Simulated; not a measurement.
# Phonon-limited resistivity of NbAl2 in the AlB2 type, part 2 of 4

Question: is the lattice of NbAl2 in the AlB2 type stable, and if so, what are its coupling constant and resistivity?

DFT PBEsol, scalar-relativistic, plane waves, PAW; PAW set soft_1.

So far. Step 2 (Relaxation): The largest force is now zero by symmetry and the largest stress component 0.033 GPa. Step 3 (Relaxing tightly for phonons): The largest force is now zero by symmetry and the largest stress component 1.4e-4 GPa, small enough for phonons. The relaxed cell has a = 4.450, c = 2.801 Å (conventional setting).

The structure was built from a prototype and need not be the compound's stable phase.

## 4. Lattice stability: q 2×2×2, k 4×4×6

Couplings are defined for a stable lattice alone, so phonons come first.

Input file input.yaml:

```yaml
crystal:
  lattice:
    - [4.4498571234, 3.3519e-06, 0.0]
    - [-2.2249314646, 3.8536876361, 0.0]
    - [0.0, 0.0, 2.8011630621]
  atoms:
    - { symbol: Nb, position: [0.0, 0.0, 0.0] }
    - { symbol: Al, position: [0.3333333333, 0.6666666667, 0.5] }
    - { symbol: Al, position: [0.6666666667, 0.3333333333, 0.5] }
kpoints:
  mp_grid: { grid: [4, 4, 6] }
hamiltonian:
  xc: pbesol
  pseudopotentials: { kind: paw, paw: { folder: soft_1 }, xc_functional: pbe }
scf:
  occupations: { method: methfessel_paxton, width: 0.2 }
output:
  eigenvalues: true
phonons:
  method: dfpt
  qmesh: [2, 2, 2]
  temperatures: { t_max: 1000, t_step: 50 }
  qpath:
    path:
      - [[0.0, 0.0, 0.0], [0.5, 0.0, 0.0], [0.33333333, 0.33333333, 0.0], [0.0, 0.0, 0.0], [0.0, 0.0, 0.5], [0.5, 0.0, 0.5], [0.33333333, 0.33333333, 0.5], [0.0, 0.0, 0.5]]
      - [[0.5, 0.0, 0.5], [0.5, 0.0, 0.0]]
      - [[0.33333333, 0.33333333, 0.5], [0.33333333, 0.33333333, 0.0]]
    npoints: 10
```

Run with:

```sh
dft run input.yaml --threads 4 --pin off --max-ram 12288MiB --backend cpu --events-out ev --progress --plain --runs-dir out
```

Numbers of over 12 decimals in the logs are rounded to 6 here.

What it wrote:

```text
[...]
Crystal: 3 atoms, lattice volume = 48.035 Å³
Basis set: ecut = 420 eV, 939 PW (Γ), exchange–correlation on 60×60×40 points (8 copies of the dense FFT grid, shifted against one another)
Bands: 14, of which v1, the nominal top of the filled ones, is band 10 counted from 1 (9 counted from 0)
Symmetry: 24 space group operations
k-points: 16 of 96
[...]
SCF iter   1: F=—  HF=-5546.219503 eV  |F-HF|=—  |Δ(HF+E_count)|=         —  Δρ=6.47e-2  dr2=3.06e0  ethr=3.10e-3  ⟨swp⟩=5.0  Hψ=1198  notcnv=0
[...]
SCF iter   9: F=-5545.243783 eV  HF=-5545.243783 eV  |F-HF|=2.73e-12  |Δ(HF+E_count)|=  3.64e-12  S|Δr|=    0.00e0  Δρ=2.35e-8  dr2=4.51e-13  ethr=1.00e-12  ⟨swp⟩=5.5  Hψ=876  notcnv=0
SCF 1 converged in 9 iterations: F = -5545.243783 eV  dr2 = 4.51e-13
[...]
phonons: the bands overlap, so this run is a metal and interpolates without the dipole-dipole term. If the crystal is really an insulator or semiconductor, its LO-TO splitting is missing
NSCF: frozen V_eff on 16 k-points
[...]
DFPT response loops at q = (0, 0, 0) (fractional): preconditioner auto → Kerker (q_TF=auto, 2.338 Å⁻¹) (partly filled bands, converged f_vac=0.000); β = 1.00, the filter's whole step (`scf.mixing.beta` (0.50) is not read by the response loops under this deck's `scf.mixing.preconditioner`; to damp them name `kerker` or `kerker_dos`, under which they read `scf.mixing.beta`, and type it under 1.00, their step now; both keys bind the ground state too); Broyden in place of MSR1
[...]
SCF converged after 9 iterations
Stability not checked: this state was not tested for a lower state beside it, because cold or Methfessel-Paxton smearing, or corrected tetrahedra, fill the levels in a way that the test cannot read (fill_not_monotonic; see scf.lower_state_search)
Free energy (F): -5545.243783 eV
[...]
Internal energy: -5545.228385 eV  (E = F + TS)
E sigma→0 (E₀):  -5545.239934 eV
Entropy (-TS):   -0.015398 eV (-5.133 meV/atom)
Fermi energy:    12.001602 eV
[...]
--- Band table (eV; the first three rows and the last of 16) ---
  k-point 0: bands = [... 6 lower, 8.4539, 9.8424, 11.3514, 13.2814, 13.2814, 14.9600, 14.9600, 17.2317]
  k-point 1: bands = [... 6 lower, 8.8913, 10.6127, 11.8208, 11.8208, 11.8349, 16.0543, 16.3992, 16.3992]
  k-point 2: bands = [... 6 lower, 10.1472, 10.1472, 10.2559, 10.2559, 13.1692, 15.1800, 15.1800, 15.9984]
  k-point 15: bands = [... 6 lower, 8.6498, 9.6387, 10.6516, 12.7389, 13.1554, 13.7207, 14.9785, 15.7153]
--- Phonons (Γ-DFPT): 4 representative perturbations + reference (Σ response iterations 12) ---
  ASR residual: 3.123e-5 → 0.000e0 eV/Å²; symmetrization residual: 3.255e-6 eV/Å²
  ASR residual per site (eV/Å²): 3.12e-5 4.57e-6 4.57e-6
  Γ frequencies (cm⁻¹): 0.00 0.00 0.00 113.12 197.46 227.53 227.53 380.94 380.94
--- Phonons (arbitrary-q DFPT): 4 irreducible q on the 2×2×2 mesh ---
  q = [0.0000, 0.0000, 0.0000] (star 1, of the zone-centre solve; hermiticity 7.38e-7, symmetrization 2.26e-8): -0.00 -0.00 0.00 113.12 197.46 227.53 227.53 380.94 380.94
  q = [0.0000, 0.0000, -0.5000] (star 1, 4 solved perturbations in 112 linear systems a pass and spin channel, the states on 40 of 96 k-point pairs; hermiticity 5.97e-8, symmetrization 2.98e-8): 196.91 196.91 216.05 216.05 237.39 260.47 301.38 393.45 393.45
[...]
sum rule: each row above includes the acoustic sum rule's correction from the zone centre's row sums; it moved no ω² by more than (0.30 cm⁻¹)²
  mesh force constants: q→R imaginary residual 2.10e-17; ASR residual 3.123e-5 → 0.000e0 eV/Å²; symmetrization residual 1.243e-14 eV/Å²
  interpolated dispersion: 93 rows × 9 modes
  density of states and harmonic sums: on the 16×16×22 q-mesh, interpolated from the force constants of a 2×2×2 supercell (no non-analytic term)
  largest difference from the sums on the solved wave vectors: F 1.07e-1 eV, S 1.53e-4 and C_V 4.59e-5 eV/K
  zero-point energy: 0.125824 eV/cell   skipped modes (ω ≤ 0): 86, of them read as no rigid motion or as one in doubt: 83 (2.179e-1 modes/cell left out, lowest -69.43 cm⁻¹)   left out of the sums: 2.43e-2 of the cell's modes: C_V's classical limit lies that fraction below 3 k_B per atom; for a crystal, a wire or a layer, F and S can be off by more, and a phonons.interpolated_qmesh denser along its periods is the remedy for the sampling
```

Run time: 9.6 s. Hardware: 4 threads of Arm Neoverse V2, shared host; peak memory 0.47 GiB; 35 s of CPU time.

The column dr2 measures how far the density is from self-consistency, as an energy; F and HF (Harris–Foulkes) agree once it is small.

Numbers from this step:

```yaml
share_of_imaginary_modes_in_the_plain_interpolation_between_solved_wavevectors: 0.023
highest_frequency_solved_or_plainly_interpolated: 419.3 cm⁻¹
```

Solved on the 2×2×2 mesh alone; all other wavevectors are interpolated. Phonon branches along the path, in cm⁻¹:

| point | branch 1 | branch 2 | branch 3 | branch 4 | branch 5 | branch 6 | branch 7 | branch 8 | branch 9 |
| --- | --- | --- | --- | --- | --- | --- | --- | --- | --- |
| Γ | 0 | 0 | 0 | 113 | 198 | 228 | 228 | 381 | 381 |
| halfway | -52 | 79 | 102 | 122 | 186 | 204 | 230 | 367 | 381 |
| M | -69 | 107 | 116 | 143 | 160 | 175 | 270 | 340 | 381 |
| halfway | -59 | 85 | 123 | 142 | 156 | 178 | 280 | 331 | 381 |
| K | 26 | 26 | 138 | 138 | 148 | 178 | 307 | 307 | 382 |
| halfway | -55 | 90 | 104 | 124 | 182 | 200 | 235 | 362 | 381 |
| Γ | 0 | 0 | 0 | 113 | 198 | 228 | 228 | 381 | 381 |
| halfway | 129 | 129 | 171 | 201 | 228 | 228 | 253 | 387 | 387 |
| A | 197 | 197 | 216 | 216 | 237 | 260 | 301 | 394 | 394 |
| halfway | 161 | 188 | 192 | 216 | 252 | 269 | 311 | 384 | 401 |
| L | 94 | 165 | 178 | 226 | 278 | 279 | 314 | 368 | 407 |
| halfway | 99 | 147 | 179 | 226 | 286 | 291 | 310 | 352 | 414 |
| H | 116 | 116 | 179 | 226 | 300 | 300 | 321 | 321 | 419 |
| halfway | 151 | 180 | 186 | 219 | 258 | 273 | 312 | 377 | 405 |
| A | 197 | 197 | 216 | 216 | 237 | 260 | 301 | 394 | 394 |
| jump to L | 94 | 165 | 178 | 226 | 278 | 279 | 314 | 368 | 407 |
| halfway | 67 | 105 | 177 | 186 | 221 | 253 | 276 | 354 | 394 |
| M | -69 | 107 | 116 | 143 | 160 | 175 | 270 | 340 | 381 |
| jump to H | 116 | 116 | 179 | 226 | 300 | 300 | 321 | 321 | 419 |
| halfway | 65 | 65 | 179 | 191 | 238 | 238 | 315 | 315 | 401 |
| K | 26 | 26 | 138 | 138 | 148 | 178 | 307 | 307 | 382 |

The phonon branches as a text plot (rows in cm⁻¹):

```
    409 |                           ***********  ***     ****
    389 |****************************         ***   *****    ****
    368 | ***        ***             ***    **   ****
    348 |    ***    *                   *  *         ****
    328 |       ** *                     **              ***
    307 |         *             *******************         *****
    287 |       ** *          **      **** **    ****    **
    267 |    ***    *        *  ******       ************  **
    246 |   *               * ** ***          ***  **
    226 |***         ************   **********   **  *   **
    205 |* **        ** ***   *  ***          ***  ****    ***
    185 | **************    ** ** ************** ****************
    165 |    ****  **      *  *      ***      *  **  * **     **
    144 |     *****       * **      *   *  ***     *  **        *
    124 | ******** ***** *               ** *       *   **
    104 |*  ****     ** *  **        ***** *            * **
     83 |  **   *  ****   **                     ***** *    *
     63 | **     *     *  *                          **
     43 | *            * *                            *      *
     22 |*        *     **                                    * *
      2 |                                                      *
    -18 |*             **
    -39 | **     *    *                                *
    -59 |   *****  ***                                  *
         Γ    M   K     Γ       A     L   H    A|L     M|H      K
```

Lowest modes at the softest wavevector of the mesh. Modes at q = (0.500, 0.500, 0.000), with each element's share of the kinetic energy (negative means imaginary):

| mode | frequency (cm⁻¹) | Nb % | Al % |
| --- | --- | --- | --- |
| 1 | -69.4 | 95 | 5 |
| 2 | 107.1 | 97 | 3 |
| 3 | 115.9 | 37 | 63 |
| 4 | 142.6 | 0 | 100 |
| 5 | 159.7 | 63 | 37 |
| 6 | 175.1 | 0 | 100 |

Displacements in mode 1 (-69.4 cm⁻¹), the largest set to 1, in the home cell:
```
Nb1 0.58 1.00 0.00
Al2 0.17 0.30 0.00
Al3 0.17 0.30 0.00
```

Displacements in mode 3 (115.9 cm⁻¹), the largest set to 1, in the home cell:
```
Nb1 0.00 0.00 0.58
Al2 0.00 0.00 1.00
Al3 0.00 0.00 1.00
```

Among the solved wavevectors the lowest mode, translations apart, is -69.4 cm⁻¹, imaginary.

## 5. Phonons: q 3×3×2, k 6×6×8

An imaginary mode on so few k-points may come from the sampling, so the phonons are repeated with another q and k mesh.

Changes to input.yaml since step 4:

```diff
@@ -10,3 +10,3 @@
 kpoints:
-  mp_grid: { grid: [4, 4, 6] }
+  mp_grid: { grid: [6, 6, 8] }
 hamiltonian:
@@ -20,3 +20,3 @@
   method: dfpt
-  qmesh: [2, 2, 2]
+  qmesh: [3, 3, 2]
   temperatures: { t_max: 1000, t_step: 50 }
```

What it wrote:

```text
[...]
Crystal: 3 atoms, lattice volume = 48.035 Å³
Basis set: ecut = 420 eV, 939 PW (Γ), exchange–correlation on 60×60×40 points (8 copies of the dense FFT grid, shifted against one another)
Bands: 14, of which v1, the nominal top of the filled ones, is band 10 counted from 1 (9 counted from 0)
Symmetry: 24 space group operations
k-points: 35 of 288
[...]
SCF iter   1: F=—  HF=-5546.203975 eV  |F-HF|=—  |Δ(HF+E_count)|=         —  Δρ=6.55e-2  dr2=3.20e0  ethr=3.10e-3  ⟨swp⟩=5.2  Hψ=2630  notcnv=0
[...]
SCF iter   9: F=-5545.248947 eV  HF=-5545.248947 eV  |F-HF|=9.09e-13  |Δ(HF+E_count)|=  2.73e-12  S|Δr|=    0.00e0  Δρ=1.61e-8  dr2=1.60e-13  ethr=1.00e-12  ⟨swp⟩=5.2  Hψ=1814  notcnv=0
SCF 1 converged in 9 iterations: F = -5545.248947 eV  dr2 = 1.60e-13
[...]
SCF converged after 9 iterations
[...]
Free energy (F): -5545.248947 eV
[...]
Internal energy: -5545.255199 eV  (E = F + TS)
E sigma→0 (E₀):  -5545.250510 eV
Entropy (-TS):   0.006252 eV (2.084 meV/atom)
Fermi energy:    12.055081 eV
[...]
--- Band table (eV; the first three rows and the last of 35) ---
  k-point 0: bands = [... 6 lower, 8.4656, 9.8103, 11.3502, 13.2792, 13.2792, 14.9639, 14.9639, 17.2577]
  k-point 1: bands = [... 6 lower, 8.7129, 10.3035, 11.6240, 12.2843, 12.2843, 15.9329, 15.9329, 16.9394]
  k-point 2: bands = [... 6 lower, 9.4411, 10.7122, 10.9423, 10.9423, 12.4152, 15.1769, 16.1934, 16.1934]
  k-point 34: bands = [... 6 lower, 9.3486, 9.3486, 11.0359, 11.9373, 14.0429, 14.0429, 14.4439, 14.4439]
[...]
ASR residual: 1.703e-5 → 0.000e0 eV/Å²; symmetrization residual: 2.574e-6 eV/Å²
  ASR residual per site (eV/Å²): 1.70e-5 1.47e-6 1.47e-6
  Γ frequencies (cm⁻¹): 0.00 0.00 0.00 104.50 194.38 228.69 228.69 387.97 387.97
--- Phonons (arbitrary-q DFPT): 6 irreducible q on the 3×3×2 mesh ---
[...]
interpolated dispersion: 93 rows × 9 modes
[...]
zero-point energy: 0.128330 eV/cell   skipped modes (ω ≤ 0): 3   left out of the sums: 4.68e-5 of the cell's modes: C_V's classical limit lies that fraction below 3 k_B per atom; for a crystal, a wire or a layer, F and S can be off by more, and a phonons.interpolated_qmesh denser along its periods is the remedy for the sampling
```

Elapsed: 40 s, on 4 threads; peak memory 0.59 GiB.

Numbers from this step:

| Quantity | Value |
| --- | --- |
| zero point energy | 0.1283 eV/cell |
| share of imaginary modes in the plain interpolation between solved wavevectors | 0 |
| highest frequency, solved or plainly interpolated | 415.5 cm⁻¹ |
| Debye temperature (second moment) | 465 K |

Solved on the 3×3×2 mesh alone; all other wavevectors are interpolated. Phonon branches along the path, in cm⁻¹:

| point | branch 1 | branch 2 | branch 3 | branch 4 | branch 5 | branch 6 | branch 7 | branch 8 | branch 9 |
| --- | --- | --- | --- | --- | --- | --- | --- | --- | --- |
| Γ | 0 | 0 | 0 | 104 | 194 | 229 | 229 | 388 | 388 |
| halfway | 34 | 83 | 114 | 116 | 184 | 201 | 232 | 377 | 389 |
| M | 64 | 115 | 143 | 143 | 159 | 179 | 267 | 356 | 387 |
| halfway | 98 | 122 | 141 | 142 | 156 | 172 | 284 | 345 | 385 |
| K | 133 | 133 | 136 | 136 | 150 | 167 | 317 | 317 | 384 |
| halfway | 56 | 93 | 118 | 120 | 181 | 194 | 241 | 372 | 388 |
| Γ | 0 | 0 | 0 | 104 | 194 | 229 | 229 | 388 | 388 |
| halfway | 115 | 115 | 176 | 186 | 223 | 223 | 263 | 388 | 388 |
| A | 189 | 189 | 195 | 195 | 240 | 242 | 324 | 389 | 389 |
| halfway | 147 | 177 | 186 | 218 | 252 | 255 | 314 | 378 | 396 |
| L | 93 | 169 | 180 | 230 | 274 | 276 | 307 | 366 | 403 |
| halfway | 107 | 156 | 177 | 232 | 283 | 292 | 305 | 351 | 410 |
| H | 131 | 131 | 175 | 234 | 298 | 298 | 322 | 322 | 416 |
| halfway | 142 | 168 | 183 | 222 | 258 | 261 | 312 | 372 | 400 |
| A | 189 | 189 | 195 | 195 | 240 | 242 | 324 | 389 | 389 |
| jump to L | 93 | 169 | 180 | 230 | 274 | 276 | 307 | 366 | 403 |
| halfway | 91 | 128 | 180 | 190 | 218 | 252 | 272 | 360 | 395 |
| M | 64 | 115 | 143 | 143 | 159 | 179 | 267 | 356 | 387 |
| jump to H | 131 | 131 | 175 | 234 | 298 | 298 | 322 | 322 | 416 |
| halfway | 115 | 115 | 171 | 196 | 240 | 240 | 320 | 320 | 400 |
| K | 133 | 133 | 136 | 136 | 150 | 167 | 317 | 317 | 384 |

The phonon branches as a text plot (rows in cm⁻¹):

```
    407 |                           **********   ***     ****
    390 |***************************          ***   *****    ****
    372 |   *        **             ***      **  **
    355 |    ***    *                  **   *      ******
    338 |       ** *                     * *
    320 |         *            ******     *  ****        ********
    303 |        *            *      ********    **      *
    286 |       *  *         *         *** **      *      *
    268 |     **    *               ****     *   ********  *
    251 |    *              *     ***        ****  *        *
    234 |****        ********  ***   ********  ***  **   **
    216 | **           *  ** ***   **        **   **  *    ***
    199 |** *        *****   *  ***            **   **        *
    182 |  *****    ***         **************************** *
    164 |    ********       *  *  ** ****    *   **  * **   *****
    147 |     *****        ** *          * ****    ** *         *
    130 |   **  *****     *  *      *    ** *          *****    *
    113 |*******   ******* *         *  *  *         * **   ****
     95 |  **   *   **      *         **         ******
     78 | *    *      *   **                           *
     61 | ** **      * *                                *
     43 |   *         ** **
     26 |***            **
      9 |*             **
         Γ    M   K     Γ       A     L   H    A|L     M|H      K
```

Lowest modes at the softest wavevector of the mesh. The modes at q = (0.000, -0.333, 0.000) (shares of kinetic energy by element, %):

| mode | frequency (cm⁻¹) | Nb % | Al % |
| --- | --- | --- | --- |
| 1 | 48.5 | 86 | 14 |
| 2 | 101.9 | 50 | 50 |
| 3 | 123.2 | 4 | 96 |
| 4 | 131.0 | 98 | 2 |
| 5 | 176.1 | 45 | 55 |
| 6 | 189.1 | 11 | 89 |

Displacements in mode 1 (48.5 cm⁻¹), the largest set to 1, in the home cell (x, y, z of the real part, then of the imaginary part):
```
Nb1  0.99  0.00  0.00  0.17  0.00  0.00
Al2  0.12  0.00  0.00 -0.52  0.00  0.00
Al3  0.49  0.00  0.00 -0.21  0.00  0.00
```

Displacements in mode 3 (123.2 cm⁻¹), the largest set to 1, in the home cell (x, y, z of the real part, then of the imaginary part):
```
Nb1  0.00  0.00  0.14  0.00  0.00 -0.08
Al2  0.00  0.00  0.83  0.00  0.00 -0.55
Al3  0.00  0.00 -0.82  0.00  0.00 -0.58
```

Among the solved wavevectors the lowest mode, translations apart, is 48.5 cm⁻¹, so these are real on this k mesh. This mesh lacks the wavevector at which the coarser one was unstable.

(Continued in part 3 of 4.)

[Logs are printed without paths, hosts, clocks, repeated set-up lines and the standing remarks that a program may print on its own settings, such as how far it seeks lower states.]

[Hosts, paths, dates, database ids (printed as entryN), source tags and the programs' standing remarks are cut or masked in the printed files.]
